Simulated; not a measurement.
# From contact to tunnelling in a linear Be-F chain, part 5 of 5

Wanted: the passage from contact to tunnelling in a linear Be-F chain.

DFT PBE, plane waves, PAW; relaxation of a chain's period (the session's first sound run).

So far, conductance of the junction (G₀): step 4 (transmission, stretch of the bond -0.2 Å) 0.974; step 9 (stretch of the bond 1.8 Å) 0.120; step 11 (stretch of the bond 2.5 Å) 0.0333; step 12 (stretch of the bond 3.3 Å) 0.00695; step 13 (stretch of the bond 4.2 Å) 0.00112.

## 16. A repeat with changed settings: kpoints.mp_grid.grid = [1, 1, 6]

This step: DFT PBE, plane waves, PAW; transmission of a junction in a chain; changed: kpoints.mp_grid.grid = [1, 1, 6].

The atoms of the transmission run (1.2 Å) are kept and the input is varied, to see whether the result depends on it.

input.yaml

```yaml
crystal:
  lattice:
    - [7.5, 0.0, 0.0]
    - [0.0, 7.5, 0.0]
    - [0.0, 0.0, 25.900442222]
  atoms:
    - { symbol: Be, position: [0.5, 0.5, 0.0] }
    - { symbol: F, position: [0.5, 0.5, 0.059604297] }
    - { symbol: Be, position: [0.5, 0.5, 0.119208593] }
    - { symbol: F, position: [0.5, 0.5, 0.17881289] }
    - { symbol: Be, position: [0.5, 0.5, 0.238417186] }
    - { symbol: F, position: [0.5, 0.5, 0.298021483] }
    - { symbol: Be, position: [0.5, 0.5, 0.357625779] }
    - { symbol: F, position: [0.5, 0.5, 0.417230076] }
    - { symbol: Be, position: [0.5, 0.5, 0.523165628] }
    - { symbol: F, position: [0.5, 0.5, 0.582769924] }
    - { symbol: Be, position: [0.5, 0.5, 0.642374221] }
    - { symbol: F, position: [0.5, 0.5, 0.701978517] }
    - { symbol: Be, position: [0.5, 0.5, 0.761582814] }
    - { symbol: F, position: [0.5, 0.5, 0.82118711] }
    - { symbol: Be, position: [0.5, 0.5, 0.880791407] }
    - { symbol: F, position: [0.5, 0.5, 0.940395703] }
kpoints:
  mp_grid: { grid: [1, 1, 6] }
scf:
  occupations: { method: fermi_dirac, width: 0.05 }
hamiltonian:
  xc: pbe
output:
  transmission:
    e_range: [-2, 2]
    de: 0.035
    kmesh: [1, 1]
    reduced_basis: true
    leads: [[14, 0]]
  dos: { projected: true, e_range: [-4, 3] }
  write_potential: true
  write_density: true
  volumetric_format: npy
```

On the command line:

```bash
> dft run input.yaml --threads 4 --pin off --max-ram 8192MiB --backend cpu --events-out ev --progress --plain --runs-dir out
```

Numbers of over 12 decimals in the logs are rounded to 6 here.

Output:

```text
[...]
Crystal: 16 atoms, lattice volume = 1456.900 Å³
Basis set: ecut = 420 eV, 28447 PW (Γ)
Bands: 52, of which v1, the nominal top of the filled ones, is band 36 counted from 1 (35 counted from 0)
Symmetry: 8 space group operations
[...]
k-points: 4 of 6 (time reversal used)
[...]
SCF iter   1: F=—  HF=-7200.794418 eV  |F-HF|=—  |Δ(HF+E_count)|=         —  Δρ=8.10e-3  dr2=2.79e0  ethr=1.77e-3  ⟨swp⟩=26.8  Hψ=2041  notcnv=0  defer=2
[...]
SCF iter  10: F=-7200.263220 eV  HF=-7200.263220 eV  |F-HF|=7.66e-9  |Δ(HF+E_count)|=   5.57e-8  Δρ=8.14e-7  dr2=9.85e-9  ethr=1.39e-10  ⟨swp⟩=18.2  Hψ=734  notcnv=0
SCF 1 converged in 10 iterations: F = -7200.263220 eV  dr2 = 9.85e-9
[...]
transmission: 33 of 198 steps passed
transmission: 66 of 198 steps passed
[...]
transmission: 198 of 198 steps passed
[...]
SCF converged after 10 iterations
Free energy (F): -7200.263220 eV
[...]
Internal energy: -7200.248156 eV  (E = F + TS)
E sigma→0 (E₀):  -7200.255688 eV
Entropy (-TS):   -0.015063 eV (-0.941 meV/atom)
Fermi energy:    -2.090104 eV
[...]
--- Band table (eV) ---
  k-point 0: bands = [... 32 lower, -3.1395, -2.9105, -2.7645, -2.2389, -1.9438, -1.1357, -0.6935, -0.6232, ... 12 higher]
  k-point 1: bands = [... 32 lower, -3.1363, -2.9320, -2.7318, -2.2847, -1.8943, -1.1840, -0.6462, -0.6231, ... 12 higher]
  k-point 2: bands = [... 32 lower, -3.1289, -2.9645, -2.6698, -2.3665, -1.8059, -1.2745, -0.6230, -0.6230, ... 12 higher]
  k-point 3: bands = [... 32 lower, -3.1246, -2.9786, -2.6333, -2.4108, -1.7604, -1.3217, -0.6230, -0.6230, ... 12 higher]
--- Transmission ---
  basis      : 497 plane waves across, 33 finite elements along
  points     : 1, standing for a mesh of 1 x 1
[...]
filled         : 24.1 meV over the level at which it is neutral
    channels       : 1.000000e0 a spin
[...]
junction   : crystal 0 to crystal 0, -0.29 to 22.52 Å
    transmission   : 3.218890e-1 a spin
[...]
conductance    : 4.4076e13 S/m² at 300 K (4.4049e13 on every other energy)
[...]
resistance     : 1.5429e-2 Ω µm² beyond half of each lead's own
```

Elapsed: 34 s, on 4 threads of Arm Neoverse V1, shared host; peak memory 1.6 GiB; 1.9 min of CPU time.

Numbers from this step:

| Item | Value |
| --- | --- |
| energy at zero smearing | -7200.2557 eV |
| transmission at the energy nearest the Fermi level, one spin | 0.3219 |
| step of the lead's Hamiltonian | 160.6 meV |
| conductance of the junction | 0.3200 G₀ |

Table of transmission, one spin by energy, zero at the Fermi level:

energy (eV), transmission, one spin and a bar:
```
   -2.000      0.000 
   -1.895      0.000 
   -1.790      0.000 
   -1.685      0.000 
   -1.615      0.000 
   -1.510      0.000 
   -1.405      0.000 
   -1.300      0.000 
   -1.195      0.000 
   -1.090      0.006 
   -0.985      0.062 #####
   -0.915      0.152 ############
   -0.810      0.319 #########################
   -0.705      0.383 ##############################
   -0.600      0.373 #############################
   -0.495      0.362 ############################
   -0.390      0.359 ############################
   -0.285      0.359 ############################
   -0.215      0.356 ############################
   -0.110      0.344 ###########################
   -0.005      0.322 #########################
    0.100      0.293 #######################
    0.205      0.262 #####################
    0.310      0.235 ##################
    0.415      0.212 #################
    0.485      0.201 ################
    0.590      0.189 ###############
    0.695      0.182 ##############
    0.800      0.181 ##############
    0.905      0.183 ##############
    1.010      0.189 ###############
    1.115      0.198 ################
    1.185      0.204 ################
    1.290      0.215 #################
    1.395      0.223 #################
    1.500      0.229 ##################
    1.570      0.230 ##################
    1.605      0.230 ##################
    1.710      0.225 ##################
    1.815      0.215 #################
    1.885      0.205 ################
```

It took 34 s against 31 s for the run it varies, and the conductance is 0.320 G₀ against 0.320 G₀.

The transmission at the energy nearest the Fermi level, one spin, channels at the energy nearest the Fermi level, one spin, step of the lead's Hamiltonian and conductance of the lead as this run defines it stay within 0.2 % plus 0.001 of the run it varies.

## 17. A varied input

This step: DFT PBE, plane waves, PAW; transmission of a junction in a chain; changed: output.transmission.reduced_basis = false, output.transmission.e_range = [-5, 2], output.transmission.de = 0.02.

The atoms of the transmission run (1.2 Å) are kept and the input is varied, to see whether the result depends on it.

Changes to input.yaml since step 16:

```diff
@@ -23,3 +23,3 @@
 kpoints:
-  mp_grid: { grid: [1, 1, 6] }
+  mp_grid: { grid: [1, 1, 5] }
 scf:
@@ -30,6 +30,6 @@
   transmission:
-    e_range: [-2, 2]
-    de: 0.035
+    e_range: [-5, 2]
+    de: 0.02
     kmesh: [1, 1]
-    reduced_basis: true
+    reduced_basis: false
     leads: [[14, 0]]
```

Output:

```text
[...]
Crystal: 16 atoms, lattice volume = 1456.900 Å³
Basis set: ecut = 420 eV, 28447 PW (Γ)
Bands: 52, of which v1, the nominal top of the filled ones, is band 36 counted from 1 (35 counted from 0)
Symmetry: 8 space group operations
[...]
k-points: 3 of 5 (time reversal used)
[...]
SCF iter   1: F=—  HF=-7200.794208 eV  |F-HF|=—  |Δ(HF+E_count)|=         —  Δρ=8.02e-3  dr2=2.75e0  ethr=1.77e-3  ⟨swp⟩=23.7  Hψ=1474  notcnv=0  defer=2
[...]
SCF iter  10: F=-7200.263230 eV  HF=-7200.263230 eV  |F-HF|=2.19e-10  |Δ(HF+E_count)|=   3.42e-8  Δρ=7.99e-7  dr2=1.81e-8  ethr=1.39e-10  ⟨swp⟩=18.3  Hψ=570  notcnv=0
SCF 1 converged in 10 iterations: F = -7200.263230 eV  dr2 = 1.81e-8
[...]
transmission: 4 of 33 steps passed
transmission: 8 of 33 steps passed
[...]
transmission: 33 of 33 steps passed
[...]
SCF converged after 10 iterations
Free energy (F): -7200.263230 eV
[...]
Internal energy: -7200.248118 eV  (E = F + TS)
E sigma→0 (E₀):  -7200.255674 eV
Entropy (-TS):   -0.015112 eV (-0.944 meV/atom)
Fermi energy:    -2.090138 eV
[...]
--- Band table (eV) ---
  k-point 0: bands = [... 32 lower, -3.1395, -2.9105, -2.7645, -2.2389, -1.9438, -1.1357, -0.6935, -0.6231, ... 12 higher]
  k-point 1: bands = [... 32 lower, -3.1350, -2.9389, -2.7201, -2.3007, -1.8769, -1.2015, -0.6291, -0.6231, ... 12 higher]
  k-point 2: bands = [... 32 lower, -3.1263, -2.9733, -2.6482, -2.3930, -1.7782, -1.3032, -0.6230, -0.6230, ... 12 higher]
--- Transmission ---
  basis      : 497 plane waves across, 33 finite elements along
  points     : 1, standing for a mesh of 1 x 1
[...]
filled         : 24.0 meV over the level at which it is neutral
    channels       : 1.000000e0 a spin
[...]
junction   : crystal 0 to crystal 0, -0.29 to 22.52 Å
    transmission   : 3.206586e-1 a spin
    conductance    : 4.4080e13 S/m² at 300 K (4.4080e13 on every other energy)
[...]
resistance     : 1.5426e-2 Ω µm² beyond half of each lead's own
```

Elapsed: 7.5 min, on 4 threads; peak memory 5.3 GiB; 30 min of CPU time.

This step gave:

- transmission at the energy nearest the Fermi level, one spin: 0.3207

Table of transmission, one spin by energy, zero at the Fermi level:

```
energy (eV)  transmission, one spin
     -5.000                       0
     -4.800                       0
     -4.600                       0
     -4.400                       0
     -4.200                       0
     -4.000                       0
     -3.800                       0
     -3.600                       0
     -3.400                       0
     -3.200                       0
     -3.000                       0
     -2.800                       0
     -2.600                       0
     -2.400                       0
     -2.200                       0
     -2.000                       0
     -1.800                       0
     -1.600                       0
     -1.400                       0
     -1.200                       0
     -1.000                  0.0489
     -0.800                   0.331
     -0.680                   0.383
     -0.600                   0.373
     -0.400                   0.359
     -0.200                   0.355
      0.000                   0.321
      0.200                   0.264
      0.400                   0.215
      0.600                   0.188
      0.800                   0.181
      1.000                   0.188
      1.200                   0.206
      1.400                   0.224
      1.600                   0.230
      1.800                   0.217
      2.000                   0.176
```

It took 7.5 min against 31 s for the run it varies, and the conductance is 0.320 G₀ against 0.320 G₀.

The transmission at the energy nearest the Fermi level, one spin, channels at the energy nearest the Fermi level, one spin, step of the lead's Hamiltonian and conductance of the lead as this run defines it stay within 0.2 % plus 0.001 of the run it varies.

## 18. What came out

* conductance, bond stretched by -0.2 Å: 0.974 G₀
* conductance, bond stretched by 0.3 Å: 0.916 G₀
* conductance, bond stretched by 0.7 Å: 0.630 G₀
* conductance, bond stretched by 1.2 Å: 0.320 G₀
* conductance, bond stretched by 1.8 Å: 0.120 G₀
* conductance, bond stretched by 2.5 Å: 0.0333 G₀
* conductance, bond stretched by 3.3 Å: 0.00695 G₀
* conductance, bond stretched by 4.2 Å: 0.00112 G₀
* mean slope of −ln G over the 4 widest gaps: 1.95 per Å, one decade in 1.18 Å

The conductance falls from 0.974 G₀ to 0.00112 G₀ as the bond goes from -0.2 to 4.2 Å of stretch. If the last points tunnel through a flat barrier, the slope of 1.95 per Å, fitted over the 4 widest gaps, answers to an apparent barrier of 3.6 eV; this is no work function, since the chain's confinement and orbital character enter. The other bonds were kept at the relaxed length, so the jump to contact of a real chain is absent. Transport is coherent and elastic here: the atoms are frozen, so scattering by vibrations plays no part. In 10 runs the program finds the step of the lead's Hamiltonian too large, so longer leads may change the transmission. One term of the program's error estimate for a conductance, of a junction or of the perfect wire, reaches 34 % in this session.

[Logs are printed without paths, hosts, clocks, repeated set-up lines and the standing remarks that a program may print on its own settings, such as how far it seeks lower states.]

[Hosts, paths, dates, database ids (printed as entryN), source tags and the programs' standing remarks are cut or masked in the printed files.]
